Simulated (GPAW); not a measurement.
## BN in line between two Ir chains: current against bias, fitted and tested on a withheld row

System: BN in line between two Ir chains, 16 Ir, 1 B and 1 N in the cell. Cell as run: a = 9.000, b = 9.000, c = 39.425 Å, angles 90.0, 90.0, 90.0°, 18 atoms. From the study “Geometry or basis: what sets the conductance of BN in line between two Ir chains”.

Method: GPAW LCAO, PAW setups; relaxation of the junction within the symmetry of its start, lead ends held; GPAW LCAO, PAW setups; Landauer transmission from Green's functions with principal layers (ASE), zero bias (GPAW 26.7.0). Settings shared by all rows: DZP basis, PBE, grid spacing 0.18 Å, smearing width 0.1 eV, energies (-2, 2, 0.025) eV, broadening 0.0001 eV, 1×1×2 SCF mesh, 10 k-points along the leads, period 11.5 Å, temperature 300 K. The leads kept an estimated spacing and the cell its length, so the junction may be under some tension or compression. The geometry comes from the orbital basis, which tends to overbind, and kept the symmetry of the start, so a structure of lower symmetry may lie lower. The run had no spin polarisation, so a magnetic state, which chains and small molecules with open shells often have, wasn't tested. Spin-orbit coupling is left out, which matters for the heavy atoms here. The currents use the zero-bias T(E) throughout, which holds only while the bias is small against the distance to the nearest feature.

Current through one cell, from the zero-bias transmission. not self-consistent under bias; the bias window is split evenly.

Results; the value marked ? is withheld:

| bias (V) | current (μA) |
| --- | --- |
| 0.1 | 11.8 |
| 0.2 | 23.6 |
| 0.5 | 58.6 |
| 1 | ? |
| 1.5 | 169.1 |
| 2 | 220.7 |

Q: Choose a law, fit it, and give the withheld current (bias = 1 V).

**Law.** With a transmission fixed at zero bias and a window split evenly, the current is odd in the bias: the first term is the conductance and the next ones follow the change of the transmission across the window. In symbols, I = c1 V + c3 V³ + c5 V⁵, with current in μA.

**Fit.** Least squares on 5 rows gives c1 = 117.935, c3 = -2.8469 and c5 = 0.2377.

| bias (V) | computed | fit | computed − fit |
| --- | --- | --- | --- |
| 0.1 | 11.8 | 11.79 | 0.01 |
| 0.2 | 23.6 | 23.56 | 0.04 |
| 0.5 | 58.6 | 58.62 | -0.02 |
| 1.5 | 169.1 | 169.10 | 0.00 |
| 2 | 220.7 | 220.70 | 0.00 |

In this fit the linear term is a conductance of 1.52 G₀ (G₀ = 77.48 μS).

**Prediction.** At bias = 1 V the law predicts 115.33 μA. The computed value is 115.2 μA, 0.13 below the prediction (0.1 % of it). The row lies between fitted rows, so this is an interpolation. The miss is 6.8 times the rms residual of the fit, 0.02.

Measured cost: 6.6 min on 1 thread of Arm Neoverse V1, shared host (GPAW, transmission, PBE, LCAO, BIr16N, 18 atoms, k-mesh 1×1×2, basis dzp, transverse mesh 1×1).

[Hosts, paths, dates, database ids (printed as entryN), source tags and the programs' standing remarks are cut or masked in the printed files.]
